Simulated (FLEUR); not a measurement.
# 1 ML Co on Mo(001), 2 substrate layers: a ladder in all numerical settings together, part 2 of 3

Wanted: the cheapest choice of all numerical settings together that holds the magnetic results of 1 ML Co on Mo(001), 2 substrate layers.

FLEUR MaX-R8.1; PBEsol; all-electron FLAPW film, Dirac cores, scalar-relativistic bands.

So far, largest spin moment in the muffin-tin sphere (μB): step 2 (rung 1 (Kmax 2.34 1/bohr, mesh 4×4×1), start ferro +) 1.03; step 3 (rung 1 (Kmax 2.34 1/bohr, mesh 2×4×1), start antiferro q=(1/2,1/2,0) +-) 1.31.

**4. Rung 2 (Kmax 2.88 1/bohr, mesh 6×6×1), start ferro +**

The k list default-1 (kpts.xml, not shown) is a Γ-centred 6×6×1 mesh.

Contents of inp.xml:

```
<?xml version="1.0" encoding="UTF-8" standalone="no"?>
<fleurInput fleurInputVersion="0.39">
   <comment>
      CoMo2
   </comment>
   <calculationSetup>
      <cutoffs Kmax="2.88" Gmax="8.6" GmaxXC="8.6" numbands="0"/>
      <scfLoop itmax="120" minDistance="0.00002" maxIterBroyd="15" imix="Anderson" alpha="0.03" precondParam="0.0" spinf="2.0" sdNocoIR="T"/>
      <coreElectrons ctail="T" frcor="F" kcrel="0" coretail_lmax="0"/>
      <xcFunctional name="PBEs" relativisticCorrections="F"/>
      <magnetism jspins="2"/>
      <soc l_soc="F" theta="0.0" phi="0.0" spav="F"/>
      <expertModes spex="0" secvar="F"/>
      <geometryOptimization l_f="F" forcealpha="1.0" forcemix="BFGS" epsdisp="0.00001" epsforce="0.00001"/>
      <ldaU l_linMix="F" mixParam="0.05" spinf="1.0"/>
   </calculationSetup>
   <cell>
      <bzIntegration valenceElectrons="45.0" mode="hist" fermiSmearingEnergy="0.00293995">
         <kPointListSelection listName="default-1"/>
         <xi:include xmlns:xi="http://www.w3.org/2001/XInclude" href="kpts.xml"> </xi:include>
      </bzIntegration>
      <xi:include xmlns:xi="http://www.w3.org/2001/XInclude" href="sym.xml"> </xi:include>
      <filmLattice scale="1.0" dVac="11.06" dTilda="13.56">
         <bravaisMatrixFilm>
            <row-1>    5.9466468606750178     0.0000000000000000</row-1>
            <row-2>    0.0000000000000000     5.9466468606750178</row-2>
         </bravaisMatrixFilm>
         <vacuumEnergyParameters vacuum="1" spinUp="-.25" spinDown="-.25"/>
         <vacuumEnergyParameters vacuum="2" spinUp="-.25" spinDown="-.25"/>
      </filmLattice>
   </cell>
   <atomSpecies>
      <species name="Molybdenum (Mo)" element="Mo" atomicNumber="42">
         <mtSphere radius="2.35" gridPoints="777" logIncrement="0.016"/>
         <atomicCutoffs lmax="6" lnonsphr="6"/>
         <electronConfig flipSpins="F">
            <coreConfig>(1s1/2) (2s1/2) (2p1/2) (2p3/2) (3s1/2) (3p1/2) (3p3/2) (3d3/2) (3d5/2)</coreConfig>
            <valenceConfig>(4s1/2) (4p1/2) (4p3/2) (5s1/2) (4d3/2) (4d5/2)</valenceConfig>
            <stateOccupation state="(5s1/2)" spinUp="0.500000" spinDown="0.500000"/>
            <stateOccupation state="(4d3/2)" spinUp="1.000000" spinDown="1.000000"/>
            <stateOccupation state="(4d5/2)" spinUp="1.500000" spinDown="1.500000"/>
         </electronConfig>
         <energyParameters s="5" p="5" d="4" f="4"/>
         <lo type="SCLO" l="0" n="4" eDeriv="0"/>
         <lo type="SCLO" l="1" n="4" eDeriv="0"/>
      </species>
      <species name="Cobalt (Co2.000" element="Co" atomicNumber="27">
         <mtSphere radius="2.35" gridPoints="777" logIncrement="0.016"/>
         <atomicCutoffs lmax="6" lnonsphr="6"/>
         <electronConfig flipSpins="F">
            <coreConfig>(1s1/2) (2s1/2) (2p1/2) (2p3/2)</coreConfig>
            <valenceConfig>(3s1/2) (3p1/2) (3p3/2) (4s1/2) (3d3/2) (3d5/2)</valenceConfig>
            <stateOccupation state="(3d3/2)" spinUp="1.5" spinDown="1.3"/>
            <stateOccupation state="(3d5/2)" spinUp="3.0" spinDown="1.2"/>
         </electronConfig>
         <energyParameters s="4" p="4" d="3" f="4"/>
         <lo type="SCLO" l="0" n="3" eDeriv="0"/>
         <lo type="SCLO" l="1" n="3" eDeriv="0"/>
      </species>
   </atomSpecies>
   <atomGroups>
      <atomGroup species="Molybdenum (Mo)">
         <filmPos label="                   1">.0000000000 .0000000000 -2.7803032971</filmPos>
         <force calculate="T" relaxXYZ="TTT"/>
      </atomGroup>
      <atomGroup species="Molybdenum (Mo)">
         <filmPos label="                   2">1.000/2.000 1.000/2.000 .1930290374</filmPos>
         <force calculate="T" relaxXYZ="TTT"/>
      </atomGroup>
      <atomGroup species="Cobalt (Co2.000">
         <filmPos label="                   3">.0000000000 .0000000000 2.7803032971</filmPos>
         <force calculate="T" relaxXYZ="TTT"/>
      </atomGroup>
   </atomGroups>
   <output dos="F" band="F" slice="F">
      <bandDOS minEnergy="-.5*Htr" maxEnergy="0.5*Htr" sigma="0.015" storeEVData="T"/>
      <plotting iplot="0" polar="F">
         <plot TwoD="T" vec1="  1.0  0.0  0.0" vec2="  0.0  1.0  0.0" vec3="  0.0  0.0  1.0" zero="  0.0  0.0 -0.5" file="plot"/>
      </plotting>
      <moessbauerParams electricFieldGradient="F" isomerShift="F" coreHyperfine="F" valenceHyperfine="F"/>
   </output>
</fleurInput>
```

Contents of crystal.txt:

```
CoMo2
&input film=T cartesian=F /
3.14683000000  0.00000000000  0.00000000000
0.00000000000  3.14683000000  0.00000000000
0.00000000000  0.00000000000  1.00000000000
1.8897261246
1.0 1.0 1.0

3
42 0.00000000000  0.00000000000  -2.78030329709
42 0.50000000000  0.50000000000  0.19302903739
27 0.00000000000  0.00000000000  2.78030329709 : 2.000

&kpt div1=6 div2=6 div3=1 gamma=T /
```

Started as:

```sh
$ OMP_NUM_THREADS=1 inpgen -f crystal.txt > inpgen.log  # inp.xml is then edited as shown
$ OMP_NUM_THREADS=1 mpirun -n 4 fleur_MPI > fleur.log
```

The log of the run:

```text
[banner, memory and clock lines left out]
Welcome to FLEUR        (www.flapw.de)
      MaX-Release 8.1          (www.max-centre.eu)

 ========== k-point set info ==========
 Selected k-point list: default-1
 k-point list type: mesh
 0 x 0 x 0
 Number of k points: 12

 [... set-up left out ...]
 Iteration:     1   Distance:      29.92135351 me/bohr^3
 Iteration:     2   Distance:      17.26847563 me/bohr^3
 Iteration:     3   Distance:      17.40519108 me/bohr^3
 Iteration:     4   Distance:      18.08554666 me/bohr^3
 Iteration:     5   Distance:      12.47890045 me/bohr^3
[...]
<sumOfEigenvalues value="    -5673.1325777801">
               <coreElectrons value="-5619.9576645724"/>
               <valenceElectrons value="-53.1749132077"/>
            </sumOfEigenvalues>
         [... left out ...]
            <freeEnergy value="-9486.8646782839"/>
            <extrapolationTo0K value="-9486.8625359691"/>
         </totalEnergy>
         <densityConvergence units="me/bohr^3">
            <chargeDensity spin="1" distance="0.0000080729"/>
            <chargeDensity spin="2" distance="0.0000107995"/>
            <overallChargeDensity distance="0.0000089388"/>
            <spinDensity distance="0.0000168433"/>
         </densityConvergence>
      </iteration>
```

Elapsed: 29 s, on 4 MPI ranks of AMD EPYC 9R45, shared host; peak memory 0.29 GiB; 1.9 min of CPU time.

This step gave:

* free energy: -258150.7390 eV
* program's band gap on this mesh (in a metal only a level spacing): 0.05647 eV
* magnetization: 1.697 μB
* final state: ferromagnetic
* largest moment: 1.407 μB

The largest moment moves by +0.38 μB from rung 1, at 1.8 times its CPU time.

**5. Rung 2 (Kmax 2.88 1/bohr, mesh 3×6×1), start antiferro q=(1/2,1/2,0) +-**

The k list default-1 (kpts.xml, not shown) is a Γ-centred 3×6×1 mesh.

inp.xml: that of step 4 with these lines changed.

```diff
@@ -17,3 +17,3 @@
    <cell>
-      <bzIntegration valenceElectrons="45.0" mode="hist" fermiSmearingEnergy="0.00293995">
+      <bzIntegration valenceElectrons="90.0" mode="hist" fermiSmearingEnergy="0.00293995">
          <kPointListSelection listName="default-1"/>
@@ -24,4 +24,4 @@
          <bravaisMatrixFilm>
-            <row-1>    5.9466468606750178     0.0000000000000000</row-1>
-            <row-2>    0.0000000000000000     5.9466468606750178</row-2>
+            <row-1>   11.8932937213500356     0.0000000000000000</row-1>
+            <row-2>    5.9466468606750178     5.9466468606750178</row-2>
          </bravaisMatrixFilm>
@@ -59,2 +59,15 @@
       </species>
+      <species name="Cobalt (Co-2.000" element="Co" atomicNumber="27">
+         <mtSphere radius="2.35" gridPoints="777" logIncrement="0.016"/>
+         <atomicCutoffs lmax="6" lnonsphr="6"/>
+         <electronConfig flipSpins="F">
+            <coreConfig>(1s1/2) (2s1/2) (2p1/2) (2p3/2)</coreConfig>
+            <valenceConfig>(3s1/2) (3p1/2) (3p3/2) (4s1/2) (3d3/2) (3d5/2)</valenceConfig>
+            <stateOccupation state="(3d3/2)" spinUp="1.3" spinDown="1.5"/>
+            <stateOccupation state="(3d5/2)" spinUp="1.2" spinDown="3.0"/>
+         </electronConfig>
+         <energyParameters s="4" p="4" d="3" f="4"/>
+         <lo type="SCLO" l="0" n="3" eDeriv="0"/>
+         <lo type="SCLO" l="1" n="3" eDeriv="0"/>
+      </species>
    </atomSpecies>
@@ -66,3 +79,8 @@
       <atomGroup species="Molybdenum (Mo)">
-         <filmPos label="                   2">1.000/2.000 1.000/2.000 .1930290374</filmPos>
+         <filmPos label="                   2">1.000/2.000 .0000000000 -2.7803032971</filmPos>
+         <force calculate="T" relaxXYZ="TTT"/>
+      </atomGroup>
+      <atomGroup species="Molybdenum (Mo)">
+         <filmPos label="                   3">.0000000000 1.000/2.000 .1930290374</filmPos>
+         <filmPos label="                   4">1.000/2.000 1.000/2.000 .1930290374</filmPos>
          <force calculate="T" relaxXYZ="TTT"/>
@@ -70,3 +88,7 @@
       <atomGroup species="Cobalt (Co2.000">
-         <filmPos label="                   3">.0000000000 .0000000000 2.7803032971</filmPos>
+         <filmPos label="                   5">.0000000000 .0000000000 2.7803032971</filmPos>
+         <force calculate="T" relaxXYZ="TTT"/>
+      </atomGroup>
+      <atomGroup species="Cobalt (Co-2.000">
+         <filmPos label="                   6">1.000/2.000 .0000000000 2.7803032971</filmPos>
          <force calculate="T" relaxXYZ="TTT"/>
```

Contents of crystal.txt:

```
CoMo2
&input film=T cartesian=F /
6.29366000000  0.00000000000  0.00000000000
3.14683000000  3.14683000000  0.00000000000
0.00000000000  0.00000000000  1.00000000000
1.8897261246
1.0 1.0 1.0

6
42 0.00000000000  0.00000000000  -2.78030329709
42 0.50000000000  0.00000000000  -2.78030329709
42 0.00000000000  0.50000000000  0.19302903739
42 0.50000000000  0.50000000000  0.19302903739
27 0.00000000000  0.00000000000  2.78030329709 : 2.000
27 0.50000000000  0.00000000000  2.78030329709 : -2.000

&kpt div1=3 div2=6 div3=1 gamma=T /
```

The log of the run:

```text
[banner, memory and clock lines left out]
Welcome to FLEUR        (www.flapw.de)
      MaX-Release 8.1          (www.max-centre.eu)

 ========== k-point set info ==========
 Selected k-point list: default-1
 k-point list type: mesh
 3 x 6 x 1
 Number of k points: 8

 [... set-up left out ...]
 Iteration:     1   Distance:      29.60136419 me/bohr^3
 Iteration:     2   Distance:      17.14739898 me/bohr^3
 Iteration:     3   Distance:      17.05224111 me/bohr^3
 Iteration:     4   Distance:      10.83124895 me/bohr^3
 Iteration:     5   Distance:      13.35628958 me/bohr^3
[...]
<sumOfEigenvalues value="   -11346.4481972611">
               <coreElectrons value="-11239.9395381744"/>
               <valenceElectrons value="-106.5086590867"/>
            </sumOfEigenvalues>
         [... left out ...]
            <freeEnergy value="-18973.7353993496"/>
            <extrapolationTo0K value="-18973.7311579902"/>
         </totalEnergy>
         <densityConvergence units="me/bohr^3">
            <chargeDensity spin="1" distance="0.0000103039"/>
            <chargeDensity spin="2" distance="0.0000101594"/>
            <overallChargeDensity distance="0.0000153301"/>
            <spinDensity distance="0.0000135557"/>
         </densityConvergence>
      </iteration>
```

Elapsed: 64 s, on 4 MPI ranks; peak memory 0.49 GiB.

Read from the output:

```yaml
free_energy: -516301.6425 eV
program_s_band_gap_on_this_mesh_in_a_metal_only_a_level_spacing: 0.01704 eV
magnetization: 0 μB
final_state: antiferromagnetic
largest_moment: 1.655 μB
```

This start lies -82.2 meV a seeded atom from the first, a change of +35.3 meV since rung 1; its largest moment is 1.65 μB.

**6. Rung 3 (Kmax 3.6 1/bohr, mesh 8×8×1), start ferro +**

The k list default-1 (kpts.xml, not shown) is a Γ-centred 8×8×1 mesh.

inp.xml: that of step 5 with these lines changed.

```diff
@@ -6,3 +6,3 @@
    <calculationSetup>
-      <cutoffs Kmax="2.88" Gmax="8.6" GmaxXC="8.6" numbands="0"/>
+      <cutoffs Kmax="3.6" Gmax="10.8" GmaxXC="10.8" numbands="0"/>
       <scfLoop itmax="120" minDistance="0.00002" maxIterBroyd="15" imix="Anderson" alpha="0.03" precondParam="0.0" spinf="2.0" sdNocoIR="T"/>
@@ -17,3 +17,3 @@
    <cell>
-      <bzIntegration valenceElectrons="90.0" mode="hist" fermiSmearingEnergy="0.00293995">
+      <bzIntegration valenceElectrons="45.0" mode="hist" fermiSmearingEnergy="0.00293995">
          <kPointListSelection listName="default-1"/>
@@ -24,4 +24,4 @@
          <bravaisMatrixFilm>
-            <row-1>   11.8932937213500356     0.0000000000000000</row-1>
-            <row-2>    5.9466468606750178     5.9466468606750178</row-2>
+            <row-1>    5.9466468606750178     0.0000000000000000</row-1>
+            <row-2>    0.0000000000000000     5.9466468606750178</row-2>
          </bravaisMatrixFilm>
@@ -34,3 +34,3 @@
          <mtSphere radius="2.35" gridPoints="777" logIncrement="0.016"/>
-         <atomicCutoffs lmax="6" lnonsphr="6"/>
+         <atomicCutoffs lmax="8" lnonsphr="6"/>
          <electronConfig flipSpins="F">
@@ -48,3 +48,3 @@
          <mtSphere radius="2.35" gridPoints="777" logIncrement="0.016"/>
-         <atomicCutoffs lmax="6" lnonsphr="6"/>
+         <atomicCutoffs lmax="8" lnonsphr="6"/>
          <electronConfig flipSpins="F">
@@ -54,15 +54,2 @@
             <stateOccupation state="(3d5/2)" spinUp="3.0" spinDown="1.2"/>
-         </electronConfig>
-         <energyParameters s="4" p="4" d="3" f="4"/>
-         <lo type="SCLO" l="0" n="3" eDeriv="0"/>
-         <lo type="SCLO" l="1" n="3" eDeriv="0"/>
-      </species>
-      <species name="Cobalt (Co-2.000" element="Co" atomicNumber="27">
-         <mtSphere radius="2.35" gridPoints="777" logIncrement="0.016"/>
-         <atomicCutoffs lmax="6" lnonsphr="6"/>
-         <electronConfig flipSpins="F">
-            <coreConfig>(1s1/2) (2s1/2) (2p1/2) (2p3/2)</coreConfig>
-            <valenceConfig>(3s1/2) (3p1/2) (3p3/2) (4s1/2) (3d3/2) (3d5/2)</valenceConfig>
-            <stateOccupation state="(3d3/2)" spinUp="1.3" spinDown="1.5"/>
-            <stateOccupation state="(3d5/2)" spinUp="1.2" spinDown="3.0"/>
          </electronConfig>
@@ -79,8 +66,3 @@
       <atomGroup species="Molybdenum (Mo)">
-         <filmPos label="                   2">1.000/2.000 .0000000000 -2.7803032971</filmPos>
-         <force calculate="T" relaxXYZ="TTT"/>
-      </atomGroup>
-      <atomGroup species="Molybdenum (Mo)">
-         <filmPos label="                   3">.0000000000 1.000/2.000 .1930290374</filmPos>
-         <filmPos label="                   4">1.000/2.000 1.000/2.000 .1930290374</filmPos>
+         <filmPos label="                   2">1.000/2.000 1.000/2.000 .1930290374</filmPos>
          <force calculate="T" relaxXYZ="TTT"/>
@@ -88,7 +70,3 @@
       <atomGroup species="Cobalt (Co2.000">
-         <filmPos label="                   5">.0000000000 .0000000000 2.7803032971</filmPos>
-         <force calculate="T" relaxXYZ="TTT"/>
-      </atomGroup>
-      <atomGroup species="Cobalt (Co-2.000">
-         <filmPos label="                   6">1.000/2.000 .0000000000 2.7803032971</filmPos>
+         <filmPos label="                   3">.0000000000 .0000000000 2.7803032971</filmPos>
          <force calculate="T" relaxXYZ="TTT"/>
```

Contents of crystal.txt:

```
CoMo2
&input film=T cartesian=F /
3.14683000000  0.00000000000  0.00000000000
0.00000000000  3.14683000000  0.00000000000
0.00000000000  0.00000000000  1.00000000000
1.8897261246
1.0 1.0 1.0

3
42 0.00000000000  0.00000000000  -2.78030329709
42 0.50000000000  0.50000000000  0.19302903739
27 0.00000000000  0.00000000000  2.78030329709 : 2.000

&kpt div1=8 div2=8 div3=1 gamma=T /
```

The log of the run:

```text
[banner, memory and clock lines left out]
Welcome to FLEUR        (www.flapw.de)
      MaX-Release 8.1          (www.max-centre.eu)

 ========== k-point set info ==========
 Selected k-point list: default-1
 k-point list type: mesh
 0 x 0 x 0
 Number of k points: 16

 [... set-up left out ...]
 Iteration:     1   Distance:      31.64579692 me/bohr^3
 Iteration:     2   Distance:      15.82791652 me/bohr^3
 Iteration:     3   Distance:      17.34458303 me/bohr^3
 Iteration:     4   Distance:      11.58670530 me/bohr^3
 Iteration:     5   Distance:      11.36865764 me/bohr^3
[...]
<sumOfEigenvalues value="    -5671.7380765087">
               <coreElectrons value="-5618.8304012958"/>
               <valenceElectrons value="-52.9076752130"/>
            </sumOfEigenvalues>
         [... left out ...]
            <freeEnergy value="-9486.9574721648"/>
            <extrapolationTo0K value="-9486.9553125001"/>
         </totalEnergy>
         <densityConvergence units="me/bohr^3">
            <chargeDensity spin="1" distance="0.0000050421"/>
            <chargeDensity spin="2" distance="0.0000126814"/>
            <overallChargeDensity distance="0.0000137643"/>
            <spinDensity distance="0.0000135286"/>
         </densityConvergence>
      </iteration>
```

Run time: 57 s. Hardware: 4 MPI ranks; peak memory 0.36 GiB; 3.8 min of CPU time.

Read from the output:

- free energy: -258153.2641 eV
- program's band gap on this mesh (in a metal only a level spacing): 0.002873 eV
- magnetization: 1.439 μB
- final state: ferromagnetic
- largest moment: 1.417 μB

The largest moment moves by +0.01 μB from rung 2, at 2.0 times its CPU time.

(Continued in part 3 of 3.)

[Logs and program files are shortened in this print: banners, set-up blocks, solver, clock and traceback lines can be left out without a mark of their own.]

[Logs are printed without paths, hosts, clocks, repeated set-up lines and the standing remarks that a program may print on its own settings, such as how far it seeks lower states.]

[Hosts, paths, dates, database ids (printed as entryN), source tags and the programs' standing remarks are cut or masked in the printed files.]

[Where a cell is said to come from a database of computed structures, the database is the Materials Project.]
